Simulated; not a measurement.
# What ZnBr2 (model cell, started as rutile) distorts into, part 2 of 2

Which phase does ZnBr2 (model cell, started as rutile) fall into along its unstable mode, and how much energy does it gain?

DFT PBEsol, scalar-relativistic, plane waves, PAW.

So far. Step 2 (Response at finite wavevector): Symmetry leaves 2 wavevectors to solve. The lowest mode among them, the acoustic zeros apart, lies at q = (0, 0, -0.5) and is imaginary, 51.0i cm⁻¹, so the energy falls along it. Step 3 (The mode frozen in, largest atomic shift 0 Å): At this level the gap is 1.79 eV on the k-mesh of the self-consistent run, which can miss the band edges.

The structure was built from a prototype and need not be the compound's stable phase.

### Step 4. The mode frozen in, largest atomic shift 0.14 Å

The atoms are moved along the unstable eigenvector, the largest shift by 0.14 Å, with the cell fixed.

File input.yaml:

```yaml
crystal:
  lattice:
    - [6.3778174714, 0.0, 0.0]
    - [0.0, 6.3778174714, 0.0]
    - [0.0, 0.0, 7.4190816726]
  atoms:
    - { symbol: Zn, position: [0.0155217596, 0.0155217596, 0.0] }
    - { symbol: Zn, position: [-0.0155217596, -0.0155217596, 0.5] }
    - { symbol: Zn, position: [0.5, 0.5, 0.25] }
    - { symbol: Zn, position: [0.5, 0.5, 0.75] }
    - { symbol: Br, position: [0.3067282308, 0.3067282308, 0.0] }
    - { symbol: Br, position: [0.3139793361, 0.3139793361, 0.5] }
    - { symbol: Br, position: [0.6860206639, 0.6860206639, 0.0] }
    - { symbol: Br, position: [0.6932717692, 0.6932717692, 0.5] }
    - { symbol: Br, position: [0.8103537835, 0.1896462165, 0.25] }
    - { symbol: Br, position: [0.8103537835, 0.1896462165, 0.75] }
    - { symbol: Br, position: [0.1896462165, 0.8103537835, 0.25] }
    - { symbol: Br, position: [0.1896462165, 0.8103537835, 0.75] }
kpoints:
  mp_grid: { grid: [4, 4, 4] }
hamiltonian:
  xc: pbesol
scf:
  occupations: { method: gaussian, width: 0.02 }
output:
  forces: true
  stress: true
  eigenvalues: true
```

Launch:

```
dft run input.yaml --threads 8 --pin off --max-ram 14336MiB --backend cpu --events-out ev --progress --plain --runs-dir out
```

Numbers of over 12 decimals in the logs are rounded to 6 here.

What it wrote:

```text
[...]
Crystal: 12 atoms, lattice volume = 301.783 Å³
Basis set: ecut = 420 eV, 5909 PW (Γ), exchange–correlation on 90×90×100 points (8 copies of the dense FFT grid, shifted against one another)
Bands: 64, of which v1, the nominal top of the filled ones, is band 52 counted from 1 (51 counted from 0)
Symmetry: 8 space group operations
[...]
k-points: 21 of 64
[...]
k-point 0: bands = [... 48 lower, 3.4234, 3.4702, 3.5027, 3.8080, 5.6242, 7.3295, 7.3527, 8.3774, ... 4 higher]
  k-point 1: bands = [... 48 lower, 3.1165, 3.5240, 3.5317, 3.7284, 6.2399, 6.8967, 8.1927, 8.8807, ... 4 higher]
  k-point 2: bands = [... 48 lower, 3.4145, 3.4145, 3.4946, 3.4946, 6.7565, 6.7565, 9.0889, 9.0889, ... 4 higher]
  k-point 20: bands = [... 48 lower, 3.3631, 3.3631, 3.3740, 3.3740, 7.5795, 7.5795, 7.6296, 7.6296, ... 4 higher]
[key lines of the parts left out:]
SCF converged after 8 iterations
Free energy (F): -35024.334367 eV
Fermi energy:    4.716086 eV
P = ⅓ Tr σ = 0.1007 GPa (1.007 kbar)
```

It took 4.6 s on 8 threads of Intel Xeon 6975P-C (Granite Rapids), shared host; peak memory 1.3 GiB.

Numbers from this step:

- pressure: 0.1007 GPa
- gap on the k-mesh: 1.816 eV
- energy from the undistorted cell: -0.808 meV/atom

The energy, extrapolated to zero smearing, is -0.81 meV/atom against the undistorted cell.

The run ends at a pressure of 0.10 GPa, with forces up to 0.048 eV/Å.

### Step 5. Energy along the mode, all amplitudes (two of the runs are shown above)

An imaginary frequency means negative curvature, so the energy should fall and then rise again as anharmonic terms take over.

Numbers from this step:

```
depth at the lowest point sampled  : 0.808 meV/atom
largest atomic shift at that point : 0.14 Å
```

The energy from the parent by largest atomic shift:

| largest atomic shift (Å) | energy from the parent (meV/atom) |
| --- | --- |
| 0.000 | 0 |
| 0.040 | -0.092 |
| 0.080 | -0.34 |
| 0.140 | -0.808 |
| 0.220 | -0.722 |
| 0.320 | 3.71 |
| 0.450 | 28.0 |

Displacement at unit largest shift by atom:

| atom | x (Å) | y (Å) | z (Å) | size |
| --- | --- | --- | --- | --- |
| Zn1 | 0.707 | 0.707 | 0.000 | 1.000 |
| Zn2 | -0.707 | -0.707 | 0.000 | 1.000 |
| Zn3 | 0.000 | 0.000 | 0.000 | 0.000 |
| Zn4 | 0.000 | 0.000 | 0.000 | 0.000 |
| Br5 | -0.165 | -0.165 | 0.000 | 0.233 |
| Br6 | 0.165 | 0.165 | 0.000 | 0.233 |
| Br7 | -0.165 | -0.165 | 0.000 | 0.233 |
| Br8 | 0.165 | 0.165 | 0.000 | 0.233 |
| Br9 | 0.000 | 0.000 | 0.000 | 0.000 |
| Br10 | 0.000 | 0.000 | 0.000 | 0.000 |
| Br11 | 0.000 | 0.000 | 0.000 | 0.000 |
| Br12 | 0.000 | 0.000 | 0.000 | 0.000 |

The lowest of the steps tried is at 0.14 Å, 0.808 meV/atom below the parent; the bottom of the well need not coincide with a step.

### Step 6. Relaxing from the distorted cell

Starting from the lowest point found, all atoms and the cell are let go, so that strain and other modes of the same symmetry can join in.

Edit input.yaml of step 4 so:

```diff
@@ -23,3 +23,3 @@
 scf:
-  occupations: { method: gaussian, width: 0.02 }
+  occupations: { method: fixed }
 output:
@@ -28 +28,6 @@
   eigenvalues: true
+relax:
+  adjacent_minimum: "off"
+  f_tol: 0.002
+  max_steps: 120
+  cell: { stress_tol: 0.03 }
```

What it wrote:

```text
[...]
Crystal: 12 atoms, lattice volume = 301.783 Å³
Basis set: ecut = 420 eV, 5909 PW (Γ), exchange–correlation on 90×90×100 points (8 copies of the dense FFT grid, shifted against one another)
Bands: 64, of which v1, the nominal top of the filled ones, is band 52 counted from 1 (51 counted from 0)
Symmetry: 8 space group operations
[...]
k-points: 21 of 64
[...]
SCF iter   1: F=—  HF=-35024.342154 eV  |F-HF|=—  |Δ(HF+E_count)|=         —  Δρ=3.31e-3  dr2=3.18e-2  ethr=1.77e-3  ⟨swp⟩=5.3  Hψ=5503  notcnv=0  defer=199
[...]
SCF iter   7: F=-35024.334367 eV  HF=-35024.334367 eV  |F-HF|=7.89e-9  |Δ(HF+E_count)|=   4.14e-7  Δρ=3.84e-6  dr2=5.17e-8  ethr=9.62e-11  ⟨swp⟩=18.4  Hψ=9356  notcnv=0
SCF 1 converged in 7 iterations: F = -35024.334367 eV  dr2 = 5.17e-8
[...]
relax step   1: F+E_penalty+E_count = -35024.33436680 eV  Δ(F+E_penalty+E_count) = +0.000e0 eV  max|allowed force component| = 3.405e-2 eV/Å  Δτ_max = 0.0000 Å  P = +0.101 GPa  Ω = 301.783 Å³  (7 SCF iters, dr2 threshold 1.00e-7 eV, accepted)
Crystal: 12 atoms, lattice volume = 304.020 Å³
Basis set: ecut = 420 eV, 5925 PW (Γ), exchange–correlation on 90×90×100 points (8 copies of the dense FFT grid, shifted against one another)
[...]
iter 1 solved again at ethr=6.11e-6 eV; its pass at ethr=3.10e-3 eV (dr2=6.35e-3 eV) is discarded
[...]
SCF iter   6: F=-35024.341921 eV  HF=-35024.341921 eV  |F-HF|=1.38e-8  |Δ(HF+E_count)|=   4.52e-7  Δρ=3.48e-6  dr2=5.68e-8  ethr=3.51e-10  ⟨swp⟩=14.7  Hψ=8549  notcnv=0
SCF 2 converged in 6 iterations: F = -35024.341921 eV  dr2 = 5.68e-8
relax step   2: F+E_penalty+E_count = -35024.34192127 eV  Δ(F+E_penalty+E_count) = -7.554e-3 eV  max|allowed force component| = 5.664e-2 eV/Å  Δτ_max = 0.0237 Å  P = -0.032 GPa  Ω = 304.020 Å³  energy of the carried Pulay correction = -6.242e-4 eV  (6 SCF iters, dr2 threshold 3.66e-7 eV, accepted)
Crystal: 12 atoms, lattice volume = 308.139 Å³
Basis set: ecut = 420 eV, 6041 PW (Γ), exchange–correlation on 90×90×100 points (8 copies of the dense FFT grid, shifted against one another)
[...]
SCF iter   8: F=-35024.355563 eV  HF=-35024.355563 eV  |F-HF|=1.01e-8  |Δ(HF+E_count)|=   1.19e-7  Δρ=2.38e-6  dr2=1.51e-8  ethr=1.93e-10  ⟨swp⟩=5.2  Hψ=4866  notcnv=0
SCF 3 converged in 8 iterations: F = -35024.355563 eV  dr2 = 1.51e-8
relax step   3: F+E_penalty+E_count = -35024.35556304 eV  Δ(F+E_penalty+E_count) = -1.364e-2 eV  max|allowed force component| = 1.097e-1 eV/Å  Δτ_max = 0.0653 Å  P = -0.174 GPa  Ω = 308.139 Å³  energy of the carried Pulay correction = -1.762e-3 eV  (8 SCF iters, dr2 threshold 2.01e-7 eV, accepted)
[...]
relax step   4: F+E_penalty+E_count = -35024.38949210 eV  Δ(F+E_penalty+E_count) = -3.393e-2 eV  max|allowed force component| = 2.643e-1 eV/Å  Δτ_max = 0.1955 Å  P = -0.160 GPa  Ω = 318.163 Å³  energy of the carried Pulay correction = -4.467e-3 eV  (8 SCF iters, dr2 threshold 7.52e-7 eV, accepted)
[...]
relax step   5: F+E_penalty+E_count = -35024.41694118 eV  Δ(F+E_penalty+E_count) = -2.745e-2 eV  max|allowed force component| = 8.183e-2 eV/Å  Δτ_max = 0.1003 Å  P = -0.168 GPa  Ω = 323.799 Å³  energy of the carried Pulay correction = -5.949e-3 eV  (8 SCF iters, dr2 threshold 1.20e-6 eV, accepted)
[...]
relax step   6: F+E_penalty+E_count = -35024.43083040 eV  Δ(F+E_penalty+E_count) = -1.389e-2 eV  max|allowed force component| = 7.178e-3 eV/Å  Δτ_max = 0.0526 Å  P = +0.014 GPa  Ω = 318.456 Å³  energy of the carried Pulay correction = -4.544e-3 eV  (6 SCF iters, dr2 threshold 4.18e-7 eV, accepted)
[...]
relax step   7: F+E_penalty+E_count = -35024.43083151 eV  Δ(F+E_penalty+E_count) = -1.109e-6 eV  max|allowed force component| = 5.214e-3 eV/Å  Δτ_max = 0.0035 Å  P = -0.035 GPa  Ω = 318.620 Å³  energy of the carried Pulay correction = -4.588e-3 eV  (6 SCF iters, dr2 threshold 5.97e-9 eV, accepted)
[...]
relax step   8: F+E_penalty+E_count = -35024.43090793 eV  Δ(F+E_penalty+E_count) = -7.642e-5 eV  max|allowed force component| = 2.254e-3 eV/Å  Δτ_max = 0.0008 Å  P = +0.008 GPa  Ω = 318.440 Å³  energy of the carried Pulay correction = -4.540e-3 eV  (6 SCF iters, dr2 threshold 5.86e-9 eV, accepted)
[...]
relax step   9: F+E_penalty+E_count = -35024.43092104 eV  Δ(F+E_penalty+E_count) = -1.310e-5 eV  max|allowed force component| = 1.132e-4 eV/Å  Δτ_max = 0.0015 Å  P = +0.000 GPa  Ω = 318.419 Å³  energy of the carried Pulay correction = -4.534e-3 eV  (7 SCF iters, dr2 threshold 3.17e-10 eV, accepted)
[...]
SCF iter   9: F=-35024.435839 eV  HF=-35024.435839 eV  |F-HF|=0.00e0  |Δ(HF+E_count)|=  2.91e-11  Δρ=7.79e-8  dr2=1.96e-11  ethr=1.00e-12  ⟨swp⟩=17.1  Hψ=8853  notcnv=0
SCF 10 converged in 9 iterations: F = -35024.435839 eV  dr2 = 1.96e-11
relax step  10: F+E_penalty+E_count = -35024.43583927 eV  Δ(F+E_penalty+E_count) = -4.918e-3 eV  max|allowed force component| = 1.096e-3 eV/Å  Δτ_max = 0.0000 Å  P = +0.004 GPa  Ω = 318.419 Å³  stress off target by 1.33e-2 GPa  SCF on the basis re-selected at this cell (its energy is not comparable with the rows above)  (9 SCF iters)
basis re-selected at this cell: Δ(F+E_penalty+E_count) = -4.918e-3 eV, ΔP = +0.004 GPa vs the last step (what re-selecting the basis moved, of the pressure what is left beyond the Pulay correction that the steps carried, after the strain that the cell walked since its last selection, with what the two solves' SCF thresholds leave and, on support functions, any second-order correction that the steps lacked; it is no m [...]
SCF converged after 9 iterations
Free energy (F): -35024.435839 eV
[...]
Internal energy: -35024.435839 eV  (E = F + TS)
E sigma→0 (E₀):  -35024.435839 eV
Fermi energy:    3.081899 eV
[...]
--- Forces (eV/Å), atoms counted from 1 ---
  atom   1  Zn     0.00109612     0.00109612     0.00000000
  atom   2  Zn    -0.00109612    -0.00109612     0.00000000
  atom   3  Zn    -0.00000000    -0.00000000     0.00000000
  atom   4  Zn     0.00000000     0.00000000     0.00000000
  atom   5  Br    -0.00067155    -0.00067155     0.00000000
  atom   6  Br     0.00037106     0.00037106     0.00000000
  atom   7  Br    -0.00037106    -0.00037106     0.00000000
  atom   8  Br     0.00067155     0.00067155     0.00000000
  atom   9  Br     0.00024712    -0.00024712    -0.00000000
  atom  10  Br     0.00024712    -0.00024712     0.00000000
  atom  11  Br    -0.00024712     0.00024712    -0.00000000
  atom  12  Br    -0.00024712     0.00024712     0.00000000
  max |Σ_I F_I| component: 1.39e-17 eV/Å
--- Stress (GPa, compression-positive) ---
        0.006148       0.007111      -0.000000
        0.007111       0.006148       0.000000
       -0.000000       0.000000       0.000081
  P = ⅓ Tr σ = 0.0041 GPa (0.041 kbar)
--- Band table (eV; the first three rows and the last of 21) ---
  k-point 0: bands = [... 48 lower, 2.8897, 2.9580, 3.0125, 3.0517, 5.3445, 6.7428, 6.9518, 7.9289, ... 8 higher]
  k-point 1: bands = [... 48 lower, 2.6309, 2.7749, 3.0119, 3.0275, 5.9348, 6.5117, 7.5876, 8.3864, ... 8 higher]
  k-point 2: bands = [... 48 lower, 2.8118, 2.8118, 2.9583, 2.9583, 6.4616, 6.4616, 8.4436, 8.4436, ... 8 higher]
  k-point 20: bands = [... 48 lower, 2.6786, 2.6786, 2.8509, 2.8509, 6.9945, 6.9945, 7.3084, 7.3084, ... 8 higher]
--- Relaxed structure (9 steps of the walk, 9 accepted, 1 SCFs on fresh bases) ---
  F+E_penalty+E_count = -35024.43583927 eV   max|allowed force component| = 1.096e-3 eV/Å   (the final SCF, on the basis selected at the relaxed cell)
  cell:  # Å, volume = 318.4190 Å³
    - [6.596109, 0.281512, 0.0]
    - [0.281512, 6.596109, 0.0]
    - [0.0, 0.0, 7.331874]
  atoms:
    - { symbol: Zn, position: [0.052813, 0.052813, 0] }
    - { symbol: Zn, position: [-0.052813, -0.052813, 0.5] }
    - { symbol: Zn, position: [0.5, 0.5, 0.25] }
    - { symbol: Zn, position: [0.5, 0.5, 0.75] }
    - { symbol: Br, position: [0.308218, 0.308218, 0] }
    - { symbol: Br, position: [0.334390, 0.334390, 0.5] }
    - { symbol: Br, position: [0.665610, 0.665610, 0] }
    - { symbol: Br, position: [0.691782, 0.691782, 0.5] }
    - { symbol: Br, position: [0.812559, 0.187441, 0.25] }
    - { symbol: Br, position: [0.812559, 0.187441, 0.75] }
    - { symbol: Br, position: [0.187441, 0.812559, 0.25] }
    - { symbol: Br, position: [0.187441, 0.812559, 0.75] }
```

The job ended after 48 s (8 threads; peak memory 1.4 GiB).

Step by step:

| step | energy less that of the first step (eV) | largest force component (eV/Å) | pressure (GPa) | volume (Å³) |
| --- | --- | --- | --- | --- |
| 1 | 0.0000 | 0.0341 | 0.10 | 301.78 |
| 2 | -0.0076 | 0.0566 | -0.03 | 304.02 |
| 3 | -0.0212 | 0.1097 | -0.17 | 308.14 |
| 4 | -0.0551 | 0.2643 | -0.16 | 318.16 |
| 5 | -0.0826 | 0.0818 | -0.17 | 323.80 |
| 6 | -0.0965 | 0.0072 | 0.01 | 318.46 |
| 7 | -0.0965 | 0.0052 | -0.03 | 318.62 |
| 8 | -0.0965 | 0.0023 | 0.01 | 318.44 |
| 9 | -0.0966 | 0.0001 | 0.00 | 318.42 |
| 10* | -0.1015 | 0.0011 | 0.00 | 318.42 |

Relaxation steps marked * repeat the geometry before them on a plane-wave basis chosen anew for their cell, so energy and pressure can jump there.

The run keeps the 8 symmetry operations that it works with, so distortions that break them were not tested.

| conventional cell, symmetrised | before | after | change |
| --- | --- | --- | --- |
| a (Å) | 9.020 | 8.930 | -1.0 % |
| b (Å) | 9.020 | 9.726 | +7.8 % |
| c (Å) | 7.419 | 7.332 | -1.2 % |
| volume (Å³/atom) | 25.15 | 26.53 | +5.5 % |

The atoms that moved most (Å, as changes of fractional coordinates times the final cell):

| atom | dx | dy | dz | length |
| --- | --- | --- | --- | --- |
| Zn1 | 0.256 | 0.256 | 0.000 | 0.363 |
| Zn2 | -0.256 | -0.256 | 0.000 | 0.363 |
| Br7 | -0.140 | -0.140 | 0.000 | 0.199 |
| Br6 | 0.140 | 0.140 | 0.000 | 0.199 |
| Br12 | -0.014 | 0.014 | 0.000 | 0.020 |
| Br11 | -0.014 | 0.014 | 0.000 | 0.020 |
| Br10 | 0.014 | -0.014 | 0.000 | 0.020 |
| Br9 | 0.014 | -0.014 | 0.000 | 0.020 |

The relaxed structure:

```
Zn Br
1.0
     6.59611    0.28151    0.00000
     0.28151    6.59611    0.00000
     0.00000    0.00000    7.33187
Zn Br
4 8
Direct
  0.05281 0.05281 0.00000
  0.94719 0.94719 0.50000
  0.50000 0.50000 0.25000
  0.50000 0.50000 0.75000
  0.30822 0.30822 0.00000
  0.33439 0.33439 0.50000
  0.66561 0.66561 0.00000
  0.69178 0.69178 0.50000
  0.81256 0.18744 0.25000
  0.81256 0.18744 0.75000
  0.18744 0.81256 0.25000
  0.18744 0.81256 0.75000
```

This step gave:

| Item | Value |
| --- | --- |
| pressure | 0.004125 GPa |
| gap on the k-mesh | 2.263 eV |
| volume per atom | 26.53 Å³ |

The distorted start has space group Cmcm; the relaxation ends in Cmcm.

### Step 7. What came out

- unstable mode of the parent: q = (0, 0, -0.5), 51i cm⁻¹
- depth at the lowest point sampled: 0.808 meV/atom
- largest atomic shift at that point: 0.14 Å
- space group reached (within 0.01 Å): Cmcm
- energy gained over the parent (first relaxation, on the mesh of the frozen mode): 9.26 meV/atom
- volume per atom, phase reached: 26.5 Å³
- gap on the k-mesh, phase reached: 2.26 eV

In words: Along this mode the structure falls into Cmcm, 9.26 meV/atom below the parent. At the parent's cell the well is 0.808 meV/atom deep on the steps tried, with its lowest point at a shift of 0.14 Å. Relaxing atoms and cell changes the gain by +8.46 meV/atom against the lowest step (energies at zero smearing). Most of the total comes from this relaxation. The modes of the phase reached were not computed on this path. How so shallow a well moves with the k mesh was not tested. Of the 6 patterns followed to their end from this parent, this one ends 16.8 meV/atom above the lowest, Pmn2_1. Each path keeps the symmetry of its pattern, so a lower phase may lie along a pattern not tried. With the field response the log warns that the k mesh is coarse for the force constants too, so the frequencies may not be converged. The q mesh is too sparse to interpolate, so only the solved wavevectors are given. The program warns that the interpolation holds no quadrupole term, so branches close to Γ can be off in this crystal. The starting cell was built on a prototype and not taken from a measurement, so the phase need not exist.

[Logs are printed without paths, hosts, clocks, repeated set-up lines and the standing remarks that a program may print on its own settings, such as how far it seeks lower states.]

[Hosts, paths, dates, database ids (printed as entryN), source tags and the programs' standing remarks are cut or masked in the printed files.]
